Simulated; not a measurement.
# ZrS2/ZnCl2: band offsets and transmission through a thin layer, part 3 of 4

Aim: the band alignment of ZrS2/ZnCl2 and what a thin layer of the second crystal passes. The lead is ZrS2 1T layers and the layer set into it ZnCl2 1T layers, on a common net of side 3.635 Å (-0.9 % and +1.0 % against typed lattice constants near PBE's). Layer spacings come from each crystal relaxed along the normal on that net, and the joins take the mean spacing. The first steps treat the bulk crystals alone.

PBE+D3(BJ) DFT, plane waves, PAW files (the session's first sound run).

So far. Step 3 (The bulk crystal and its band edges, strain 0.0097 …): The searched edges give 4.04 eV, as on the mesh. Step 5 (Band edges, strain -0.0095, crystal ZrS2 1T layers): The searched edges give 0.658 eV, as on the mesh.

## Step 6: Transmission through the layer, stack ZrS2 12 / ZnCl2 3, barrier thickness 5.62 Å

This step: PBE DFT, plane waves, PAW files; ballistic transmission by layer matching, the first crystal as both leads.

System of this step: ZrS2 (12) / ZnCl2 (3). The cell holds 15 atoms: 8 S, 4 Zr, 2 Cl and 1 Zn. Its edges and angles: a = 3.635 Å, b = 3.635 Å, c = 28.634 Å, α = 90.0°, β = 90.0°, γ = 120.0°. Regions: 0: ZrS2, 12 atoms (8 S and 4 Zr); 1: ZnCl2, 3 atoms (2 Cl and 1 Zn). The structure's axis is c.

The layer is set into the first crystal, whose middle serves as both leads. T(E) is solved over a window about the lead's gap, at the wavevectors (0, 0) and (0, 0.5).

The input, input.yaml:

```yaml
crystal:
  lattice:
    - [3.635, 0.0, 0.0]
    - [-1.8175, 3.1480023428, 0.0]
    - [0.0, 0.0, 28.633632645]
  atoms:
    - { symbol: S, position: [0.3333333333, 0.6666666667, 0.0] }
    - { symbol: Zr, position: [0.0, 0.0, 0.0509940296] }
    - { symbol: S, position: [0.6666666667, 0.3333333333, 0.1019880593] }
    - { symbol: S, position: [0.3333333333, 0.6666666667, 0.1997431377] }
    - { symbol: Zr, position: [0.0, 0.0, 0.2507371673] }
    - { symbol: S, position: [0.6666666667, 0.3333333333, 0.301731197] }
    - { symbol: S, position: [0.3333333333, 0.6666666667, 0.3994862754] }
    - { symbol: Zr, position: [0.0, 0.0, 0.450480305] }
    - { symbol: S, position: [0.6666666667, 0.3333333333, 0.5014743347] }
    - { symbol: S, position: [0.3333333333, 0.6666666667, 0.5992294131] }
    - { symbol: Zr, position: [0.0, 0.0, 0.6502234427] }
    - { symbol: S, position: [0.6666666667, 0.3333333333, 0.7012174724] }
    - { symbol: Cl, position: [0.3333333333, 0.6666666667, 0.8038083151] }
    - { symbol: Zn, position: [0.0, 0.0, 0.8506087362] }
    - { symbol: Cl, position: [0.6666666667, 0.3333333333, 0.8974091573] }
kpoints:
  mp_grid: { grid: [8, 8, 1] }
scf:
  occupations: { method: fermi_dirac, width: 0.02585 }
  max_iter: 120
hamiltonian:
  xc: pbe
output:
  eigenvalues: true
  transmission:
    leads: [[4, 7]]
    kpoints: [[0.0, 0.0], [0.0, 0.5]]
    e_range: [-1.83, 2.37]
    de: 0.05
  write_potential: true
  write_density: true
  volumetric_format: npy
```

Command:

```
$ dft run input.yaml --threads 4 --pin off --max-ram 10240MiB --backend cpu --events-out ev --progress --plain --runs-dir out
```

Numbers of over 12 decimals in the logs are rounded to 6 here.

Output:

```text
[...]
Crystal: 15 atoms, lattice volume = 327.654 Å³
Basis set: ecut = 420 eV, 6311 PW (Γ)
Bands: 76, of which v1, the nominal top of the filled ones, is band 61 counted from 1 (60 counted from 0)
Symmetry: 12 space group operations
[...]
k-points: 10 of 64
[...]
SCF iter   1: F=—  HF=-29451.560094 eV  |F-HF|=—  |Δ(HF+E_count)|=         —  Δρ=1.59e-3  dr2=5.99e-2  ethr=1.77e-3  ⟨swp⟩=6.3  Hψ=3054  notcnv=0  defer=5
[...]
SCF iter   9: F=-29451.550777 eV  HF=-29451.550777 eV  |F-HF|=2.87e-8  |Δ(HF+E_count)|=   2.77e-7  Δρ=2.86e-6  dr2=8.07e-8  ethr=8.20e-11  ⟨swp⟩=9.5  Hψ=2218  notcnv=0
SCF 1 converged in 9 iterations: F = -29451.550777 eV  dr2 = 8.07e-8
[...]
transmission: 12 of 84 steps passed
transmission: 20 of 84 steps passed
[...]
transmission: 84 of 84 steps passed
SCF converged after 9 iterations
Free energy (F): -29451.550777 eV
[...]
Internal energy: -29451.550777 eV  (E = F + TS)
E sigma→0 (E₀):  -29451.550777 eV
Fermi energy:    7.413901 eV
[...]
--- Band table (eV; the first three rows and the last of 10) ---
  k-point 0: bands = [... 57 lower, 6.8497, 6.8934, 6.8934, 6.9788, 8.5135, 8.5135, 8.5284, 8.5284, ... 11 higher]
  k-point 1: bands = [... 57 lower, 6.4686, 6.5244, 6.6306, 6.9669, 8.5599, 8.5810, 8.6011, 8.6161, ... 11 higher]
  k-point 2: bands = [... 57 lower, 6.0861, 6.2469, 6.4672, 6.6592, 8.2899, 8.3071, 8.3359, 8.3623, ... 11 higher]
  k-point 9: bands = [... 57 lower, 5.4422, 5.4590, 5.4722, 5.5311, 9.0393, 9.0809, 9.1292, 9.1528, ... 11 higher]
--- Transmission ---
  basis      : 97 plane waves across, 42 finite elements along
  points     : 2, as listed
  energies   : 85 from -1.830000 to 2.370000 eV about the Fermi level, 0.050000 eV apart; the leads are filled to 0.000000 eV, and channels, transmission and decay are at 0.020000 eV
  crystal 0  : S2Zr1, at the sites [4, 7], period 5.7194 Å, over 22.88 Å; its Hamiltonian steps by up to 57.5 meV: too much for a lead, lay more layers or, if its atoms are ordered, name the step of that order
    offset         : up to 0.0000 Å between an atom of the period and one for which it stands
    channels       : 0.000000e0 a spin
    conductance    : none, the energies end too early or step too widely for 300 K: set another output.transmission.e_range or a lower de, or, where they end at an eighth of basis.ecutwfc, a higher one
    slowest decay  : 0.1188 /Å at (0.0000, 0.0000)
  junction   : crystal 0 to crystal 0, 10.04 to 32.95 Å
    transmission   : 0.000000e0 a spin
[...]
```

Wall time 6.8 s (4 threads of Intel Xeon Platinum 8488C (Sapphire Rapids), shared host); peak memory 1 GiB.

Numbers from this step:

| Property | Result |
| --- | --- |
| free energy | -29451.5508 eV |
| Fermi energy | 7.414 eV |
| potential step in the lower lead | 57.5 meV |
| slowest decay in the lead, at its filling level | 0.1188 Å⁻¹ |

One spin. Transmission, mean over the listed wavevectors against energy, zero at the Fermi level:

| energy (eV) | transmission, mean over the listed wavevectors |
| --- | --- |
| -1.83 | 0.112 |
| -1.73 | 0.110 |
| -1.58 | 0.110 |
| -1.48 | 0.106 |
| -1.38 | 0.0973 |
| -1.28 | 0.0877 |
| -1.13 | 0.0772 |
| -1.03 | 0.0699 |
| -0.93 | 0.0622 |
| -0.83 | 0.0542 |
| -0.68 | 0.0416 |
| -0.58 | 0.0327 |
| -0.48 | 0.0230 |
| -0.33 | 0.00757 |
| -0.23 | 0 |
| -0.13 | 0 |
| -0.03 | 0 |
| 0.02 | 0 |
| 0.12 | 0 |
| 0.22 | 0 |
| 0.32 | 0 |
| 0.42 | 0.00377 |
| 0.57 | 0.0122 |
| 0.67 | 0 |
| 0.77 | 0 |
| 0.87 | 0 |
| 1.02 | 0 |
| 1.12 | 1.9e-6 |
| 1.22 | 0 |
| 1.37 | 0 |
| 1.47 | 0 |
| 1.57 | 0 |
| 1.67 | 0 |
| 1.82 | 0 |
| 1.87 | 0.495 |
| 1.92 | 0.447 |
| 2.02 | 0.353 |
| 2.12 | 0.249 |
| 2.27 | 0 |
| 2.37 | 0 |

Lower lead, k parallel (0, 0); values up to 1.5 1/Å, a degenerate pair printed once or twice; energies at which all values exceed this have no row. Im kz of the slowest decaying states against energy, zero at the Fermi level:

| energy (eV) | decay 1 (Å⁻¹) | decay 2 (Å⁻¹) | decay 3 (Å⁻¹) | decay 4 (Å⁻¹) |
| --- | --- | --- | --- | --- |
| -1.7300 | 0.540 | 1.06 | 1.23 | - |
| -1.4800 | 0.502 | 1.03 | 1.21 | - |
| -1.2300 | 0.444 | 1.000 | 1.19 | - |
| -0.9800 | 0.350 | 0.967 | 1.16 | - |
| -0.7300 | 0.106 | 0.932 | 1.14 | - |
| -0.4800 | 0.120 | 0.894 | 1.12 | - |
| -0.2300 | 0.0422 | 0.333 | 0.851 | 1.09 |
| 0.0200 | 0.119 | 0.411 | 0.803 | 1.07 |
| 0.2700 | 0.155 | 0.456 | 0.746 | 1.04 |
| 0.5200 | 0.177 | 0.482 | 0.675 | 1.01 |
| 0.7700 | 0.190 | 0.496 | 0.571 | 0.985 |
| 1.0200 | 0.193 | 0.347 | 0.496 | 0.954 |
| 1.2700 | 0.187 | 0.454 | 0.921 | - |
| 1.5200 | 0.164 | 0.533 | 0.885 | - |
| 1.7700 | 0.0968 | 0.566 | 0.843 | - |
| 2.0200 | 0.583 | 0.792 | - | - |
| 2.2700 | 0.103 | 0.539 | 0.643 | 0.668 |

Lower lead, k parallel (0, 0). Table of Re kz of states that move upwards by energy, zero at the Fermi level:

| energy (eV) | channel 1 (Å⁻¹) | channel 2 (Å⁻¹) | channel 3 (Å⁻¹) |
| --- | --- | --- | --- |
| -1.83 | -0.380 | - | - |
| -1.73 | -0.361 | - | - |
| -1.58 | -0.334 | - | - |
| -1.48 | -0.316 | - | - |
| -1.38 | -0.298 | - | - |
| -1.28 | -0.280 | - | - |
| -1.13 | -0.253 | - | - |
| -1.03 | -0.234 | - | - |
| -0.93 | -0.215 | - | - |
| -0.83 | -0.195 | - | - |
| -0.68 | -0.407 | -0.407 | -0.163 |
| -0.58 | -0.222 | -0.222 | -0.140 |
| -0.48 | -0.114 | - | - |
| -0.33 | -0.0620 | - | - |
| -0.23 | - | - | - |
| -0.13 | - | - | - |
| -0.03 | - | - | - |
| 0.02 | - | - | - |
| 0.12 | - | - | - |
| 0.22 | - | - | - |
| 0.32 | - | - | - |
| 0.42 | - | - | - |
| 0.57 | - | - | - |
| 0.67 | - | - | - |
| 0.77 | - | - | - |
| 0.87 | - | - | - |
| 1.02 | - | - | - |
| 1.12 | -0.274 | -0.274 | - |
| 1.22 | - | - | - |
| 1.37 | - | - | - |
| 1.47 | - | - | - |
| 1.57 | - | - | - |
| 1.67 | - | - | - |
| 1.82 | - | - | - |
| 1.92 | 0.102 | - | - |
| 2.02 | 0.178 | - | - |
| 2.12 | 0.261 | - | - |
| 2.27 | - | - | - |
| 2.37 | - | - | - |

Lower lead, k parallel (0, 0.5); values up to 1.5 1/Å, a degenerate pair printed once or twice; energies at which all values exceed this have no row. The Im kz of the slowest decaying states by energy, zero at the Fermi level:

| energy (eV) | decay 1 (Å⁻¹) | decay 2 (Å⁻¹) | decay 3 (Å⁻¹) | decay 4 (Å⁻¹) |
| --- | --- | --- | --- | --- |
| -1.780 | 0.113 | 0.634 | 0.724 | - |
| -1.580 | 0.648 | 0.715 | - | - |
| -1.380 | 0.655 | 0.706 | - | - |
| -1.180 | 0.220 | 0.655 | 0.698 | - |
| -0.980 | 0.112 | 0.312 | 0.651 | 0.690 |
| -0.780 | 0.166 | 0.371 | 0.642 | 0.681 |
| -0.580 | 0.198 | 0.413 | 0.63 | 0.671 |
| -0.380 | 0.216 | 0.445 | 0.614 | 0.661 |
| -0.180 | 0.224 | 0.469 | 0.593 | 0.650 |
| 0.020 | 0.216 | 0.489 | 0.565 | 0.638 |
| 0.220 | 0.180 | 0.504 | 0.529 | 0.625 |
| 0.420 | 0.472 | 0.516 | 0.611 | 1.44 |
| 0.620 | 0.259 | 0.525 | 0.596 | 1.42 |
| 0.820 | 0.381 | 0.531 | 0.581 | 1.41 |
| 1.020 | 0.432 | 0.534 | 0.565 | 1.39 |
| 1.220 | 0.465 | 0.535 | 0.550 | 1.38 |
| 1.420 | 0.490 | 0.534 | 0.535 | 1.36 |
| 1.620 | 0.507 | 0.523 | 0.531 | 1.34 |
| 1.820 | 0.511 | 0.521 | 0.526 | 1.33 |
| 2.020 | 0.501 | 0.518 | 0.530 | 1.30 |
| 2.220 | 0.492 | 0.507 | 0.537 | 1.25 |

At the listed wavevectors the lead's channels close after -0.28 eV and open again at +0.42 eV (grid energies). At +0.62 eV, 0.2 eV over the upper of these grid energies, the mean transmission is 0, and at -0.48 eV it is 0.023. In the worse lead the potential repeats within 58 meV, which the program flags as too much for a lead, so the lead is short or a field runs through it.

## Step 7: Transmission through the layer, stack ZrS2 12 / ZnCl2 6, barrier thickness 11.37 Å

System of this step: ZrS2 (12) / ZnCl2 (6). The cell holds 18 atoms: 8 S, 4 Zr, 4 Cl and 2 Zn. Its edges and angles: a = 3.635 Å, b = 3.635 Å, c = 34.390 Å, α = 90.0°, β = 90.0°, γ = 120.0°. Regions: 0: ZrS2, 12 atoms (8 S and 4 Zr); 1: ZnCl2, 6 atoms (4 Cl and 2 Zn). The structure's axis is c.

A thicker layer on the same net, with the same lead.

The input, input.yaml:

```yaml
crystal:
  lattice:
    - [3.635, 0.0, 0.0]
    - [-1.8175, 3.1480023428, 0.0]
    - [0.0, 0.0, 34.3897787768]
  atoms:
    - { symbol: S, position: [0.3333333333, 0.6666666667, 0.0] }
    - { symbol: Zr, position: [0.0, 0.0, 0.0424586713] }
    - { symbol: S, position: [0.6666666667, 0.3333333333, 0.0849173425] }
    - { symbol: S, position: [0.3333333333, 0.6666666667, 0.1663102187] }
    - { symbol: Zr, position: [0.0, 0.0, 0.2087688899] }
    - { symbol: S, position: [0.6666666667, 0.3333333333, 0.2512275612] }
    - { symbol: S, position: [0.3333333333, 0.6666666667, 0.3326204373] }
    - { symbol: Zr, position: [0.0, 0.0, 0.3750791086] }
    - { symbol: S, position: [0.6666666667, 0.3333333333, 0.4175377799] }
    - { symbol: S, position: [0.3333333333, 0.6666666667, 0.498930656] }
    - { symbol: Zr, position: [0.0, 0.0, 0.5413893273] }
    - { symbol: S, position: [0.6666666667, 0.3333333333, 0.5838479985] }
    - { symbol: Cl, position: [0.3333333333, 0.6666666667, 0.6692672309] }
    - { symbol: Zn, position: [0.0, 0.0, 0.7082342179] }
    - { symbol: Cl, position: [0.6666666667, 0.3333333333, 0.747201205] }
    - { symbol: Cl, position: [0.3333333333, 0.6666666667, 0.8366467935] }
    - { symbol: Zn, position: [0.0, 0.0, 0.8756137806] }
    - { symbol: Cl, position: [0.6666666667, 0.3333333333, 0.9145807677] }
kpoints:
  mp_grid: { grid: [8, 8, 1] }
scf:
  occupations: { method: fermi_dirac, width: 0.02585 }
  max_iter: 120
hamiltonian:
  xc: pbe
output:
  eigenvalues: true
  transmission:
    leads: [[4, 7]]
    kpoints: [[0.0, 0.0], [0.0, 0.5]]
    e_range: [-1.83, 2.37]
    de: 0.05
  write_potential: true
  write_density: true
  volumetric_format: npy
  elf: true
```

Output:

```text
[...]
Crystal: 18 atoms, lattice volume = 393.522 Å³
Basis set: ecut = 420 eV, 7591 PW (Γ)
Bands: 92, of which v1, the nominal top of the filled ones, is band 74 counted from 1 (73 counted from 0)
Symmetry: 12 space group operations
[...]
k-points: 10 of 64
[...]
SCF iter   1: F=—  HF=-34932.812132 eV  |F-HF|=—  |Δ(HF+E_count)|=         —  Δρ=1.49e-3  dr2=5.38e-2  ethr=1.77e-3  ⟨swp⟩=6.3  Hψ=3658  notcnv=0  defer=16
[...]
SCF iter   9: F=-34932.804113 eV  HF=-34932.804113 eV  |F-HF|=3.13e-8  |Δ(HF+E_count)|=   1.53e-7  Δρ=2.66e-6  dr2=8.32e-8  ethr=6.76e-11  ⟨swp⟩=9.9  Hψ=2716  notcnv=0
SCF 1 converged in 9 iterations: F = -34932.804113 eV  dr2 = 8.32e-8
[...]
transmission: 12 of 98 steps passed
transmission: 20 of 98 steps passed
[...]
transmission: 98 of 98 steps passed
SCF converged after 9 iterations
Free energy (F): -34932.804113 eV
[...]
Internal energy: -34932.804113 eV  (E = F + TS)
E sigma→0 (E₀):  -34932.804113 eV
Fermi energy:    6.979326 eV
[...]
--- Band table (eV; the first three rows and the last of 10) ---
  k-point 0: bands = [... 70 lower, 6.4206, 6.4646, 6.4646, 6.5286, 8.0846, 8.0846, 8.0996, 8.0996, ... 14 higher]
  k-point 1: bands = [... 70 lower, 6.0394, 6.0956, 6.2237, 6.5296, 8.1310, 8.1520, 8.1730, 8.1863, ... 14 higher]
  k-point 2: bands = [... 70 lower, 5.6574, 5.8175, 6.0399, 6.2293, 7.8606, 7.8796, 7.9055, 7.9339, ... 14 higher]
  k-point 9: bands = [... 70 lower, 5.0174, 5.0299, 5.0531, 5.0913, 8.6096, 8.6540, 8.6982, 8.7247, ... 14 higher]
--- Transmission ---
  basis      : 97 plane waves across, 49 finite elements along
  points     : 2, as listed
[...]
channels       : 0.000000e0 a spin
[...]
slowest decay  : 0.1177 /Å at (0.0000, 0.0000)
  junction   : crystal 0 to crystal 0, 10.04 to 38.71 Å
    transmission   : 0.000000e0 a spin
[...]
```

Elapsed: 8.4 s, on 4 threads; peak memory 1.3 GiB; 32 s of CPU time.

Numbers from this step:

```
free energy                      : -34932.8041 eV
Fermi energy                     : 6.979 eV
potential step in the lower lead : 57.7 meV
```

One spin. Table of transmission, mean over the listed wavevectors by energy, zero at the Fermi level:

| energy (eV) | transmission, mean over the listed wavevectors |
| --- | --- |
| -1.83 | 0.0154 |
| -1.68 | 0.0111 |
| -1.53 | 0.00803 |
| -1.38 | 0.00586 |
| -1.23 | 0.00429 |
| -1.13 | 0.00347 |
| -0.98 | 0.00256 |
| -0.83 | 0.00185 |
| -0.68 | 0.00127 |
| -0.53 | 7.9e-4 |
| -0.38 | 3.5e-4 |
| -0.23 | 0 |
| -0.08 | 0 |
| 0.02 | 0 |
| 0.07 | 0 |
| 0.22 | 0 |
| 0.32 | 0 |
| 0.47 | 7.4e-5 |
| 0.62 | 0 |
| 0.77 | 0 |
| 0.92 | 0 |
| 1.07 | 0 |
| 1.22 | 0 |
| 1.37 | 0 |
| 1.52 | 0 |
| 1.67 | 0 |
| 1.77 | 0 |
| 1.87 | 0.381 |
| 1.92 | 0.277 |
| 2.07 | 0.175 |
| 2.22 | 0.0897 |
| 2.37 | 0 |

ELF in the ca plane at fractional y = 0.000, with atoms of Zr and Zn within 0.2 Å of it. It is the smooth field of the valence electrons, not physical close to the nuclei.

Values, 5 rows by 16 columns, each cell a mean:
```
0.37 0.13 0.02 0.14 0.42 0.66 0.22 0.10 0.02 0.10 0.10 0.09 0.11 0.02 0.03 0.12
0.44 0.57 0.10 0.60 0.41 0.23 0.57 0.45 0.11 0.55 0.26 0.22 0.56 0.19 0.25 0.55
0.65 0.70 0.15 0.73 0.62 0.28 0.75 0.58 0.17 0.73 0.40 0.32 0.74 0.28 0.37 0.74
0.36 0.46 0.08 0.49 0.35 0.35 0.44 0.36 0.08 0.41 0.20 0.17 0.42 0.13 0.17 0.41
0.42 0.07 0.02 0.07 0.47 0.58 0.22 0.06 0.01 0.07 0.08 0.07 0.08 0.01 0.01 0.09
```
Columns run along c (16.0 Å, from fractional 0.39 to 0.86 of the cell), rows up along a (3.6 Å). Atoms in or near the plane, at fractional coordinates: Zr at (0.54, 0.00), Zn at (0.71, 0.00).

Valence density in the ca plane at fractional y = 0.000, with atoms of Zr and Zn within 0.2 Å of it. It is the smooth field of the valence electrons, not physical close to the nuclei.

Values in units of 1e0 e/Å³, 5 rows by 16 columns, each cell a mean:
```
0.9 0.1 0.0 0.1 1.1 2.9 0.3 0.0 0.0 0.1 2.8 4.3 0.1 0.0 0.0 0.1
0.3 0.2 0.1 0.2 0.3 0.4 0.3 0.1 0.0 0.2 0.2 0.2 0.2 0.1 0.1 0.2
0.3 0.3 0.1 0.3 0.3 0.2 0.4 0.2 0.1 0.3 0.2 0.2 0.3 0.1 0.1 0.3
0.3 0.1 0.0 0.2 0.4 0.7 0.3 0.1 0.0 0.2 0.3 0.3 0.2 0.0 0.0 0.2
1.2 0.1 0.0 0.1 1.4 3.4 0.4 0.0 0.0 0.1 5.3 8.3 0.1 0.0 0.0 0.1
```
Columns run along c (16.0 Å, from fractional 0.39 to 0.86 of the cell), rows up along a (3.6 Å). Atoms in or near the plane, at fractional coordinates: Zr at (0.54, 0.00), Zn at (0.71, 0.00).

Electrostatic potential energy in the ca plane at fractional y = 0.000, with atoms of Zr and Zn within 0.2 Å of it. With pseudopotentials it is smooth inside the atoms' cores, unlike the true potential.

Ten even steps from '0' (-39 eV) to '9' (12 eV), each cell a mean:
```
99998730002789999999984102589999999997310268
99999863125899999999987445799999999998644589
99999887678899999999998888999999999999888899
99998898889889999999899999989999999989999998
99998899999888999999889999988999999988999998
99999888888889999999999999999999999999999999
99999875457899999999998767899999999999866789
99999740003789999999985223689999999998522379
99998720001689999999983001489999999997300158
```
Columns run along c (16.0 Å, from fractional 0.46 to 0.92 of the cell; values clipped at the 3rd and 97th percentile), rows up along a (3.6 Å). Atoms in or near the plane, at fractional coordinates: Zr at (0.54, 0.00), Zn at (0.71, 0.00), Zn at (0.88, 0.00).

At the listed wavevectors the lead's channels close after -0.28 eV and open again at +0.42 eV (grid energies). At +0.62 eV, 0.2 eV over the upper of these grid energies, the mean transmission is 0, and at -0.48 eV it is 6.4e-4. In the worse lead the potential repeats within 58 meV, which the program flags as too much for a lead, so the lead is short or a field runs through it.

## Step 8: T(E) of the stack, stack ZrS2 12 / ZnCl2 9, barrier thickness 17.13 Å

System of this step: ZrS2 (12) / ZnCl2 (9). The cell holds 21 atoms: 8 S, 4 Zr, 6 Cl and 3 Zn. Its edges and angles: a = 3.635 Å, b = 3.635 Å, c = 40.146 Å, α = 90.0°, β = 90.0°, γ = 120.0°. Regions: 0: ZrS2, 12 atoms (8 S and 4 Zr); 1: ZnCl2, 9 atoms (6 Cl and 3 Zn). The structure's axis is c.

A thicker layer on the same net, with the same lead.

The input, input.yaml:

```yaml
crystal:
  lattice:
    - [3.635, 0.0, 0.0]
    - [-1.8175, 3.1480023428, 0.0]
    - [0.0, 0.0, 40.1459249086]
  atoms:
    - { symbol: S, position: [0.3333333333, 0.6666666667, 0.0] }
    - { symbol: Zr, position: [0.0, 0.0, 0.0363709222] }
    - { symbol: S, position: [0.6666666667, 0.3333333333, 0.0727418444] }
    - { symbol: S, position: [0.3333333333, 0.6666666667, 0.1424645625] }
    - { symbol: Zr, position: [0.0, 0.0, 0.1788354847] }
    - { symbol: S, position: [0.6666666667, 0.3333333333, 0.2152064069] }
    - { symbol: S, position: [0.3333333333, 0.6666666667, 0.284929125] }
    - { symbol: Zr, position: [0.0, 0.0, 0.3213000472] }
    - { symbol: S, position: [0.6666666667, 0.3333333333, 0.3576709694] }
    - { symbol: S, position: [0.3333333333, 0.6666666667, 0.4273936875] }
    - { symbol: Zr, position: [0.0, 0.0, 0.4637646097] }
    - { symbol: S, position: [0.6666666667, 0.3333333333, 0.5001355319] }
    - { symbol: Cl, position: [0.3333333333, 0.6666666667, 0.5733073049] }
    - { symbol: Zn, position: [0.0, 0.0, 0.6066871826] }
    - { symbol: Cl, position: [0.6666666667, 0.3333333333, 0.6400670604] }
    - { symbol: Cl, position: [0.3333333333, 0.6666666667, 0.7166878882] }
    - { symbol: Zn, position: [0.0, 0.0, 0.750067766] }
    - { symbol: Cl, position: [0.6666666667, 0.3333333333, 0.7834476437] }
    - { symbol: Cl, position: [0.3333333333, 0.6666666667, 0.8600684716] }
    - { symbol: Zn, position: [0.0, 0.0, 0.8934483493] }
    - { symbol: Cl, position: [0.6666666667, 0.3333333333, 0.926828227] }
kpoints:
  mp_grid: { grid: [8, 8, 1] }
scf:
  occupations: { method: fermi_dirac, width: 0.02585 }
  max_iter: 120
hamiltonian:
  xc: pbe
output:
  eigenvalues: true
  dos: { projected: true, e_range: [-5, 7], de: 0.05 }
  transmission:
    leads: [[4, 7]]
    kpoints: [[0.0, 0.0], [0.0, 0.5]]
    e_range: [-1.83, 2.37]
    de: 0.05
  write_potential: true
  write_density: true
  volumetric_format: npy
checkpoint:
  write: b9.run
  compress: false
  write_wavefunctions: false
```

Output:

```text
[...]
Crystal: 21 atoms, lattice volume = 459.389 Å³
Basis set: ecut = 420 eV, 8823 PW (Γ)
Bands: 108, of which v1, the nominal top of the filled ones, is band 87 counted from 1 (86 counted from 0)
Symmetry: 12 space group operations
[...]
k-points: 10 of 64
[...]
k-point 9: bands = [... 83 lower, 4.7188, 4.7240, 4.7396, 4.7868, 8.3037, 8.3480, 8.3923, 8.4188, ... 17 higher]
--- Transmission ---
  basis      : 97 plane waves across, 57 finite elements along
  points     : 2, as listed
[...]
channels       : 0.000000e0 a spin
[...]
slowest decay  : 0.1176 /Å at (0.0000, 0.0000)
  junction   : crystal 0 to crystal 0, 10.04 to 44.47 Å
    transmission   : 0.000000e0 a spin
[...]
[key lines of the parts left out:]
SCF converged after 10 iterations
Free energy (F): -40414.057429 eV
Fermi energy:    6.672778 eV
```

Elapsed: 12 s, on 4 threads; peak memory 1.6 GiB.

At the listed wavevectors the lead's channels close after -0.28 eV and open again at +0.42 eV (grid energies). At +0.62 eV, 0.2 eV over the upper of these grid energies, the mean transmission is 0, and at -0.48 eV it is 1.7e-5. In the worse lead the potential repeats within 58 meV, which the program flags as too much for a lead, so the lead is short or a field runs through it.

(Part 3 of 4 ends here.)

[Logs are printed without paths, hosts, clocks, repeated set-up lines and the standing remarks that a program may print on its own settings, such as how far it seeks lower states.]

[Hosts, paths, dates, database ids (printed as entryN), source tags and the programs' standing remarks are cut or masked in the printed files.]
